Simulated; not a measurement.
## PtS2 monolayer (1T): optical mode 3 Eu to Bu single part against strain, fitted and tested on a withheld row

System: PtS2 monolayer (1T), 1 Pt and 2 S in the cell.

Method: DFT PBEsol, scalar-relativistic, plane waves, PAW; PAW set soft_1. Settings shared by all rows: cutoff 420 eV. The width is clamped, so the contraction across the strain that a free sheet shows is left out. These are harmonic frequencies at zero temperature: anharmonic shifts, linewidths and thermal expansion are left out. Spin-orbit coupling is left out, which can matter for the heavy elements here. The starting cell was built on a prototype and not taken from a measurement. The PAW files were made for PBE; the program adapts parts of them to the functional of the run, but their partial waves stay those of PBE, an approximation that was not tested in this session. Only the zone centre was solved, so an instability at another wavevector cannot show here.

Optical modes are counted from below at rest and tracked from member to member by their patterns, and modes that stay within 0.3 cm⁻¹ of each other stand once; the cell is clamped and the atoms are relaxed.

Results; the value marked ? is withheld:

```csv
strain (%),optical mode 3 Eu to Bu single part (cm⁻¹)
-3,334.37
-2,?
-1,325.15
0,320.25
1,314.73
2,308.83
3,302.50
4,295.89
5,288.90
```

Q: Fit the rows given and predict the optical mode 3 Eu to Bu single part at strain = -2 %.

**Law.** A mode that keeps its pattern shifts smoothly with strain, linearly at first; a cubic holds the slope and its change. In symbols, ω = c0 + c1 x + c2 x² + c3 x³, x in %, with optical mode 3 Eu to Bu single part in cm⁻¹.

**Fit.** Least squares on 8 rows gives c0 = 320.166, c1 = -5.2934, c2 = -0.19044 and c3 = -5.1701e-4.

```
strain (%)  computed      fit  computed − fit
        -3    334.37  334.346           0.024
        -1    325.15  325.269          -0.119
         0    320.25  320.166           0.084
         1    314.73  314.682           0.048
         2    308.83  308.813           0.017
         3    302.50  302.558          -0.058
         4    295.89  295.912          -0.022
         5    288.90  288.873           0.027
```

At zero strain the mode shifts by -5.29 cm⁻¹, or -1.65 %, for each percent of strain.

**Prediction.** At strain = -2 % the law predicts 329.995 cm⁻¹. The computed value is 330.12 cm⁻¹, 0.125 above the prediction (under 0.1 % of it). The row lies between fitted rows, so this is an interpolation. The miss is 2.1 times the rms residual of the fit, 0.060.

Wall times in the study that this comes from, which may hold more runs than are used here (PBEsol, PtS2, 3 atoms, cutoff 420 eV), all on 4 threads of Arm Neoverse V2, shared host:

| run | k-mesh | runs | wall time |
| --- | --- | --- | --- |
| cell relaxation | 6×6×1 | 1 | 4.8 s |
| cell relaxation | 9×9×1 | 2 | 5 to 5.8 s each |
| DFPT phonons | 9×9×1 | 9 | 28 to 49 s each |
| relaxation of atoms | 9×9×1 | 8 | 9.8 to 13 s each |

[Logs are printed without paths, hosts, clocks, repeated set-up lines and the standing remarks that a program may print on its own settings, such as how far it seeks lower states.]

[Hosts, paths, dates, database ids (printed as entryN), source tags and the programs' standing remarks are cut or masked in the printed files.]
